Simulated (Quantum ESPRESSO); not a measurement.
# KMgF3 (Pm-3m): zone-centre phonons, part 3 of 5

Aim: the zone-centre modes of KMgF3 (Pm-3m).

Quantum ESPRESSO 7.5; DFT PBEsol, scalar-relativistic, plane waves, GBRV ultrasoft pseudopotentials.

So far. Step 5 (Zone-centre response): The acoustic modes at Γ come out as far as 16.8 cm⁻¹ from zero, where they should vanish, a sizeable error of basis and grid or of the response kernel of this functional; the Born charges miss their sum rule by 0.0058 e, which is good. Step 6 (Zone-centre analysis): The rule also moves an optical mode by 0.9 cm⁻¹.

### 7. Check by a frozen phonon

The atoms are moved along one mode, by 0.015 Å at most in any Cartesian component, and the restoring forces give its frequency without the response code: a check of the response kernel of this functional.

File frozen.in:

```
&CONTROL
  calculation = 'scf'
  prefix      = 'x'
  outdir      = './tmp'
  pseudo_dir  = './pseudo'
  tprnfor     = .true.
/
&SYSTEM
  ibrav       = 1
  celldm(1)   = 7.53902008
  nat         = 5
  ntyp        = 3
  ecutwfc     = 55.0
  ecutrho     = 440.0
  occupations = 'fixed'
  nbnd        = 22
/
&ELECTRONS
  conv_thr         = 1.0d-11
  mixing_beta      = 0.7
  electron_maxstep = 100
/
ATOMIC_SPECIES
 K      39.0983  K.upf
 Mg     24.3050  Mg.upf
 F      18.9984  F.upf
ATOMIC_POSITIONS crystal
 K      0.499975869   0.500047182   0.500000000
 Mg     0.001158008  -0.002263026   0.000000000
 F      0.498075878  -0.000481030   0.000000000
 F      0.000245940   0.503759891   0.000000000
 F      0.000245940  -0.000481030   0.500000000
K_POINTS automatic
 8 8 8 0 0 0
```

Command:

```console
> OMP_NUM_THREADS=1 mpirun -n 4 pw.x -nk 4 -in frozen.in > frozen.out
```

The program printed:

```text
[banner, memory and clock lines left out]
Program PWSCF v.7.5

     G-vector sticks info

     bravais-lattice index     =            1
     lattice parameter (alat)  =       7.5390  a.u.
     unit-cell volume          =     428.4940 (a.u.)^3
     number of atoms/cell      =            5
     number of atomic types    =            3
     number of electrons       =        40.00
     number of Kohn-Sham states=           22
     kinetic-energy cutoff     =      55.0000  Ry
     charge density cutoff     =     440.0000  Ry
     scf convergence threshold =      1.0E-11
     mixing beta               =       0.7000
     number of iterations used =            8  plain     mixing
     Exchange-correlation= SLA  PW   PSX  PSC
                           (   1   4  10   8   0   0   0)

     celldm(1)=   7.539020  celldm(2)=   0.000000  celldm(3)=   0.000000
     celldm(4)=   0.000000  celldm(5)=   0.000000  celldm(6)=   0.000000

     crystal axes: (cart. coord. in units of alat)
               a(1) = (   1.000000   0.000000   0.000000 )
               a(2) = (   0.000000   1.000000   0.000000 )
               a(3) = (   0.000000   0.000000   1.000000 )

     reciprocal axes: (cart. coord. in units 2 pi/alat)
               b(1) = (  1.000000  0.000000  0.000000 )
               b(2) = (  0.000000  1.000000  0.000000 )
               b(3) = (  0.000000  0.000000  1.000000 )

     PseudoPot. # 1 for K  read from file:
     ./pseudo/K.upf
     Pseudo is Ultrasoft + core correction, Zval =  9.0
     Using radial grid of  841 points,  6 beta functions with:
                l(1) =   0
                l(2) =   0
                l(3) =   1
                l(4) =   1
                l(5) =   2
                l(6) =   2
     Q(r) pseudized with  6 coefficients,  rinner =    1.500   1.500   1.500
                                                       1.500   1.500

     PseudoPot. # 2 for Mg read from file:
     ./pseudo/Mg.upf
     Pseudo is Ultrasoft, Zval = 10.0
     Using radial grid of  821 points,  7 beta functions with:
                l(1) =   0
                l(2) =   0
                l(3) =   0
                l(4) =   1
                l(5) =   1
                l(6) =   2
                l(7) =   2
     Q(r) pseudized with  8 coefficients,  rinner =    1.200   1.200   1.200
                                                       1.200   1.200

     PseudoPot. # 3 for F  read from file:
     ./pseudo/F.upf
     Pseudo is Ultrasoft, Zval =  7.0
     Using radial grid of  799 points,  4 beta functions with:
                l(1) =   0
                l(2) =   0
                l(3) =   1
                l(4) =   1
     Q(r) pseudized with  8 coefficients,  rinner =    0.950   0.950   0.950

     atomic species   valence    mass     pseudopotential
     K                 9.00    39.09830     K ( 1.00)
     Mg               10.00    24.30500     Mg( 1.00)
     F                 7.00    18.99840     F ( 1.00)

      2 Sym. Ops. (no inversion) found

   Cartesian axes

     site n.     atom                  positions (alat units)
         1        K      tau(   1) = (   0.4999759   0.5000472   0.5000000  )
         2        Mg     tau(   2) = (   0.0011580  -0.0022630   0.0000000  )
         3        F      tau(   3) = (   0.4980759  -0.0004810   0.0000000  )
         4        F      tau(   4) = (   0.0002459   0.5037599   0.0000000  )
         5        F      tau(   5) = (   0.0002459  -0.0004810   0.5000000  )

     number of k points=   170

     Number of k-points >= 100: set verbosity='high' to print them.

     Dense  grid:    66875 G-vectors     FFT dimensions: (  54,  54,  54)

     Smooth grid:    23583 G-vectors     FFT dimensions: (  36,  36,  36)

     Initial potential from superposition of free atoms

     starting charge      39.1961, renormalised to      40.0000
     Starting wfcs are   25 randomized atomic wfcs

     per-process dynamical memory:    91.2 Mb

     Self-consistent Calculation

     iteration #  1     ecut=    55.00 Ry     beta= 0.70
     Davidson diagonalization with overlap
     ethr =  1.00E-02,  avg # of iterations =  4.2

     Threshold (ethr) on eigenvalues was too large:
     Diagonalizing with lowered threshold

     Davidson diagonalization with overlap
     ethr =  8.30E-04,  avg # of iterations =  2.8

     total energy              =    -328.19644923 Ry
     estimated scf accuracy    <       0.29519649 Ry

     iteration #  2     ecut=    55.00 Ry     beta= 0.70
     Davidson diagonalization with overlap
     ethr =  7.38E-04,  avg # of iterations =  3.7

     total energy              =    -328.27702527 Ry
     estimated scf accuracy    <       0.18155822 Ry

     iteration #  3     ecut=    55.00 Ry     beta= 0.70
     Davidson diagonalization with overlap
     ethr =  4.54E-04,  avg # of iterations =  2.6

     total energy              =    -328.31432980 Ry
     estimated scf accuracy    <       0.00183077 Ry

     iteration #  4     ecut=    55.00 Ry     beta= 0.70
     Davidson diagonalization with overlap
     ethr =  4.58E-06,  avg # of iterations =  9.0

     total energy              =    -328.31557280 Ry
     estimated scf accuracy    <       0.00027196 Ry

     iteration #  5     ecut=    55.00 Ry     beta= 0.70
     Davidson diagonalization with overlap
     ethr =  6.80E-07,  avg # of iterations =  3.3

     total energy              =    -328.31563305 Ry
     estimated scf accuracy    <       0.00000449 Ry

     iteration #  6     ecut=    55.00 Ry     beta= 0.70
     Davidson diagonalization with overlap
     ethr =  1.12E-08,  avg # of iterations =  4.6

     total energy              =    -328.31563542 Ry
     estimated scf accuracy    <       0.00000159 Ry

     iteration #  7     ecut=    55.00 Ry     beta= 0.70
     Davidson diagonalization with overlap
     ethr =  3.98E-09,  avg # of iterations =  2.1

     total energy              =    -328.31563578 Ry
     estimated scf accuracy    <       0.00000011 Ry

     iteration #  8     ecut=    55.00 Ry     beta= 0.70
     Davidson diagonalization with overlap
     ethr =  2.67E-10,  avg # of iterations =  4.0

     total energy              =    -328.31563580 Ry
     estimated scf accuracy    <       0.00000010 Ry

     iteration #  9     ecut=    55.00 Ry     beta= 0.70
     Davidson diagonalization with overlap
     ethr =  2.43E-10,  avg # of iterations =  2.0

     total energy              =    -328.31563582 Ry
     estimated scf accuracy    <          2.0E-10 Ry

     iteration # 10     ecut=    55.00 Ry     beta= 0.70
     Davidson diagonalization with overlap
     ethr =  5.10E-13,  avg # of iterations =  7.6

     total energy              =    -328.31563582 Ry
     estimated scf accuracy    <          3.6E-10 Ry

     iteration # 11     ecut=    55.00 Ry     beta= 0.70
     Davidson diagonalization with overlap
     ethr =  5.10E-13,  avg # of iterations =  2.0

     total energy              =    -328.31563582 Ry
     estimated scf accuracy    <          1.1E-10 Ry

     iteration # 12     ecut=    55.00 Ry     beta= 0.70
     Davidson diagonalization with overlap
     ethr =  2.85E-13,  avg # of iterations =  4.0

     End of self-consistent calculation

     Number of k-points >= 100: set verbosity='high' to print the bands.

     highest occupied, lowest unoccupied level (ev):     2.6464    9.7584

!    total energy              =    -328.31563582 Ry
     estimated scf accuracy    <          4.9E-12 Ry

     The total energy is the sum of the following terms:
     one-electron contribution =    -182.27327534 Ry
     hartree contribution      =     107.38935486 Ry
     xc contribution           =     -53.59044016 Ry
     ewald contribution        =    -199.84127518 Ry

     convergence has been achieved in  12 iterations

     Forces acting on atoms (cartesian axes, Ry/au):

     atom    1 type  1   force =     0.00011919   -0.00022680    0.00000000
     atom    2 type  2   force =    -0.00344929    0.00676313    0.00000000
     atom    3 type  3   force =     0.00448098    0.00112228    0.00000000
     atom    4 type  3   force =    -0.00057633   -0.00877998    0.00000000
     atom    5 type  3   force =    -0.00057454    0.00112138    0.00000000

     Total force =     0.012572     Total SCF correction =     0.000005

     XML data file, charge density, pseudopotentials, collected wavefunctions
```

It took 71 s on 4 MPI ranks of Arm Neoverse V1, shared host.

Numbers from this step:

- frequency from the forces: 464 cm⁻¹
- frequency from linear response: 463.8 cm⁻¹

The forces give 464.0 cm⁻¹ against 463.8 cm⁻¹ from linear response after the sum rule and 463.2 cm⁻¹ before it.

### 8. A frozen mode

The atoms are moved along one mode, by 0.015 Å at most in any Cartesian component, and the restoring forces give its frequency without the response code: a check of the response kernel of this functional.

frozen.in: that of step 7 with these lines changed.

```diff
@@ -27,7 +27,7 @@
 ATOMIC_POSITIONS crystal
- K      0.499975869   0.500047182   0.500000000
- Mg     0.001158008  -0.002263026   0.000000000
- F      0.498075878  -0.000481030   0.000000000
- F      0.000245940   0.503759891   0.000000000
- F      0.000245940  -0.000481030   0.500000000
+ K      0.497466933   0.503759891   0.500000000
+ Mg     0.000897402  -0.001331311   0.000000000
+ F      0.501131346  -0.002177442   0.000000000
+ F      0.001466766   0.498321306   0.000000000
+ F      0.001466766  -0.002177442   0.500000000
 K_POINTS automatic
```

The program printed:

```text
[banner, memory and clock lines left out]
Program PWSCF v.7.5

     G-vector sticks info

     bravais-lattice index     =            1
     lattice parameter (alat)  =       7.5390  a.u.
     unit-cell volume          =     428.4940 (a.u.)^3
     number of atoms/cell      =            5
     number of atomic types    =            3
     number of electrons       =        40.00
     number of Kohn-Sham states=           22
     kinetic-energy cutoff     =      55.0000  Ry
     charge density cutoff     =     440.0000  Ry
     scf convergence threshold =      1.0E-11
     mixing beta               =       0.7000
     number of iterations used =            8  plain     mixing
     Exchange-correlation= SLA  PW   PSX  PSC
                           (   1   4  10   8   0   0   0)

     celldm(1)=   7.539020  celldm(2)=   0.000000  celldm(3)=   0.000000
     celldm(4)=   0.000000  celldm(5)=   0.000000  celldm(6)=   0.000000

     crystal axes: (cart. coord. in units of alat)
               a(1) = (   1.000000   0.000000   0.000000 )
               a(2) = (   0.000000   1.000000   0.000000 )
               a(3) = (   0.000000   0.000000   1.000000 )

     reciprocal axes: (cart. coord. in units 2 pi/alat)
               b(1) = (  1.000000  0.000000  0.000000 )
               b(2) = (  0.000000  1.000000  0.000000 )
               b(3) = (  0.000000  0.000000  1.000000 )

     PseudoPot. # 1 for K  read from file:
     ./pseudo/K.upf
     Pseudo is Ultrasoft + core correction, Zval =  9.0
     Using radial grid of  841 points,  6 beta functions with:
                l(1) =   0
                l(2) =   0
                l(3) =   1
                l(4) =   1
                l(5) =   2
                l(6) =   2
     Q(r) pseudized with  6 coefficients,  rinner =    1.500   1.500   1.500
                                                       1.500   1.500

     PseudoPot. # 2 for Mg read from file:
     ./pseudo/Mg.upf
     Pseudo is Ultrasoft, Zval = 10.0
     Using radial grid of  821 points,  7 beta functions with:
                l(1) =   0
                l(2) =   0
                l(3) =   0
                l(4) =   1
                l(5) =   1
                l(6) =   2
                l(7) =   2
     Q(r) pseudized with  8 coefficients,  rinner =    1.200   1.200   1.200
                                                       1.200   1.200

     PseudoPot. # 3 for F  read from file:
     ./pseudo/F.upf
     Pseudo is Ultrasoft, Zval =  7.0
     Using radial grid of  799 points,  4 beta functions with:
                l(1) =   0
                l(2) =   0
                l(3) =   1
                l(4) =   1
     Q(r) pseudized with  8 coefficients,  rinner =    0.950   0.950   0.950

     atomic species   valence    mass     pseudopotential
     K                 9.00    39.09830     K ( 1.00)
     Mg               10.00    24.30500     Mg( 1.00)
     F                 7.00    18.99840     F ( 1.00)

      2 Sym. Ops. (no inversion) found

   Cartesian axes

     site n.     atom                  positions (alat units)
         1        K      tau(   1) = (   0.4974669   0.5037599   0.5000000  )
         2        Mg     tau(   2) = (   0.0008974  -0.0013313   0.0000000  )
         3        F      tau(   3) = (   0.5011313  -0.0021774   0.0000000  )
         4        F      tau(   4) = (   0.0014668   0.4983213   0.0000000  )
         5        F      tau(   5) = (   0.0014668  -0.0021774   0.5000000  )

     number of k points=   170

     Number of k-points >= 100: set verbosity='high' to print them.

     Dense  grid:    66875 G-vectors     FFT dimensions: (  54,  54,  54)

     Smooth grid:    23583 G-vectors     FFT dimensions: (  36,  36,  36)

     Initial potential from superposition of free atoms

     starting charge      39.1961, renormalised to      40.0000
     Starting wfcs are   25 randomized atomic wfcs

     per-process dynamical memory:    91.2 Mb

     Self-consistent Calculation

     iteration #  1     ecut=    55.00 Ry     beta= 0.70
     Davidson diagonalization with overlap
     ethr =  1.00E-02,  avg # of iterations =  4.3

     Threshold (ethr) on eigenvalues was too large:
     Diagonalizing with lowered threshold

     Davidson diagonalization with overlap
     ethr =  8.31E-04,  avg # of iterations =  2.9

     total energy              =    -328.19685156 Ry
     estimated scf accuracy    <       0.29497601 Ry

     iteration #  2     ecut=    55.00 Ry     beta= 0.70
     Davidson diagonalization with overlap
     ethr =  7.37E-04,  avg # of iterations =  3.5

     total energy              =    -328.27734865 Ry
     estimated scf accuracy    <       0.18080274 Ry

     iteration #  3     ecut=    55.00 Ry     beta= 0.70
     Davidson diagonalization with overlap
     ethr =  4.52E-04,  avg # of iterations =  2.7

     total energy              =    -328.31450147 Ry
     estimated scf accuracy    <       0.00182451 Ry

     iteration #  4     ecut=    55.00 Ry     beta= 0.70
     Davidson diagonalization with overlap
     ethr =  4.56E-06,  avg # of iterations =  9.3

     total energy              =    -328.31575436 Ry
     estimated scf accuracy    <       0.00027212 Ry

     iteration #  5     ecut=    55.00 Ry     beta= 0.70
     Davidson diagonalization with overlap
     ethr =  6.80E-07,  avg # of iterations =  3.2

     total energy              =    -328.31581451 Ry
     estimated scf accuracy    <       0.00000446 Ry

     iteration #  6     ecut=    55.00 Ry     beta= 0.70
     Davidson diagonalization with overlap
     ethr =  1.12E-08,  avg # of iterations =  4.5

     total energy              =    -328.31581679 Ry
     estimated scf accuracy    <       0.00000153 Ry

     iteration #  7     ecut=    55.00 Ry     beta= 0.70
     Davidson diagonalization with overlap
     ethr =  3.81E-09,  avg # of iterations =  2.0

     total energy              =    -328.31581720 Ry
     estimated scf accuracy    <       0.00000011 Ry

     iteration #  8     ecut=    55.00 Ry     beta= 0.70
     Davidson diagonalization with overlap
     ethr =  2.64E-10,  avg # of iterations =  4.0

     total energy              =    -328.31581721 Ry
     estimated scf accuracy    <       0.00000009 Ry

     iteration #  9     ecut=    55.00 Ry     beta= 0.70
     Davidson diagonalization with overlap
     ethr =  2.33E-10,  avg # of iterations =  2.0

     total energy              =    -328.31581722 Ry
     estimated scf accuracy    <          4.8E-10 Ry

     iteration # 10     ecut=    55.00 Ry     beta= 0.70
     Davidson diagonalization with overlap
     ethr =  1.20E-12,  avg # of iterations =  6.7

     total energy              =    -328.31581723 Ry
     estimated scf accuracy    <          3.8E-10 Ry

     iteration # 11     ecut=    55.00 Ry     beta= 0.70
     Davidson diagonalization with overlap
     ethr =  9.55E-13,  avg # of iterations =  1.3

     total energy              =    -328.31581722 Ry
     estimated scf accuracy    <          1.8E-10 Ry

     iteration # 12     ecut=    55.00 Ry     beta= 0.70
     Davidson diagonalization with overlap
     ethr =  4.45E-13,  avg # of iterations =  2.1

     End of self-consistent calculation

     Number of k-points >= 100: set verbosity='high' to print the bands.

     highest occupied, lowest unoccupied level (ev):     2.6461    9.7586

!    total energy              =    -328.31581723 Ry
     estimated scf accuracy    <          7.9E-12 Ry

     The total energy is the sum of the following terms:
     one-electron contribution =    -182.25608844 Ry
     hartree contribution      =     107.38021298 Ry
     xc contribution           =     -53.59011809 Ry
     ewald contribution        =    -199.84982368 Ry

     convergence has been achieved in  12 iterations

     Forces acting on atoms (cartesian axes, Ry/au):

     atom    1 type  1   force =     0.00116203   -0.00172508    0.00000000
     atom    2 type  2   force =    -0.00025289    0.00037505    0.00000000
     atom    3 type  3   force =    -0.00024917    0.00048928    0.00000000
     atom    4 type  3   force =    -0.00032877    0.00036983    0.00000000
     atom    5 type  3   force =    -0.00033120    0.00049091    0.00000000

     Total force =     0.002330     Total SCF correction =     0.000002

     XML data file, charge density, pseudopotentials, collected wavefunctions
```

Run time: 68 s. Hardware: 4 MPI ranks.

Read from the output:

* frequency from the forces: 143.5 cm⁻¹
* frequency from linear response: 143.2 cm⁻¹

The forces give 143.5 cm⁻¹ against 143.2 cm⁻¹ from linear response after the sum rule.

### 9. The LO-TO splitting (1 0 0)

A longitudinal polar mode sets up a macroscopic field that stiffens it; the term hangs on the direction from which q goes to zero.

File dynmat.in:

```
&INPUT
  fildyn = 'g.dyn'
  asr    = 'simple'
  fileig = 'dynmat.eig'
  q(1)   = 1.0
  q(2)   = 0.0
  q(3)   = 0.0
/
```

Command:

```console
> dynmat.x -in dynmat.in > dynmat.out
```

The program printed:

```text
[banner, memory and clock lines left out]
Program DYNMAT v.7.5

     Reading Dynamical Matrix from file g.dyn
     ...Force constants read
     ...epsilon and Z* read

     Polarizability (A^3 units)
     multiply by 0.729381 for Clausius-Mossotti correction
         5.624220    0.000000    0.000000
         0.000000    5.624220    0.000000
         0.000000    0.000000    5.624220

     IR activities are in (D/A)^2/amu units

# mode   [cm-1]    [THz]      IR
    1     -0.00   -0.0000    0.0000
    2     -0.00   -0.0000    0.0000
    3      0.00    0.0000    0.0000
    4    143.23    4.2939    1.8300
    5    143.23    4.2939    1.8300
    6    181.04    5.4273    0.2894
    7    181.04    5.4275    0.0000
    8    181.04    5.4275    0.0000
    9    181.04    5.4275    0.0000
   10    282.09    8.4567    3.0179
   11    282.09    8.4567    3.0179
   12    340.01   10.1932    1.3509
   13    463.81   13.9046    3.9892
   14    463.81   13.9046    3.9892
   15    554.35   16.6189    7.1968

[end of the log left out, with the tail of the file of modes that dynmat.x writes under the same name]
```

Wall time 0.46 s (1 thread).

Numbers from this step:

```
highest mode moved by the LO-TO term : 554.4 cm⁻¹
```

Zone-centre frequencies as printed; negative means imaginary. Modes:

```
mode  frequency (cm⁻¹)
   1                 0
   2                 0
   3                 0
   4             143.2
   5             143.2
   6               181
   7               181
   8               181
   9               181
  10             282.1
  11             282.1
  12               340
  13             463.8
  14             463.8
  15             554.4
```

The field moves 3 modes; the highest of them now lies at 554 cm⁻¹, where the highest that moved away lay at 464.

(Part 3 of 5 ends here.)

[Host names and launcher messages were left out of these logs when they were recorded.]

[Logs are printed without paths, hosts, clocks, repeated set-up lines and the standing remarks that a program may print on its own settings, such as how far it seeks lower states.]

[Hosts, paths, dates, database ids (printed as entryN), source tags and the programs' standing remarks are cut or masked in the printed files.]
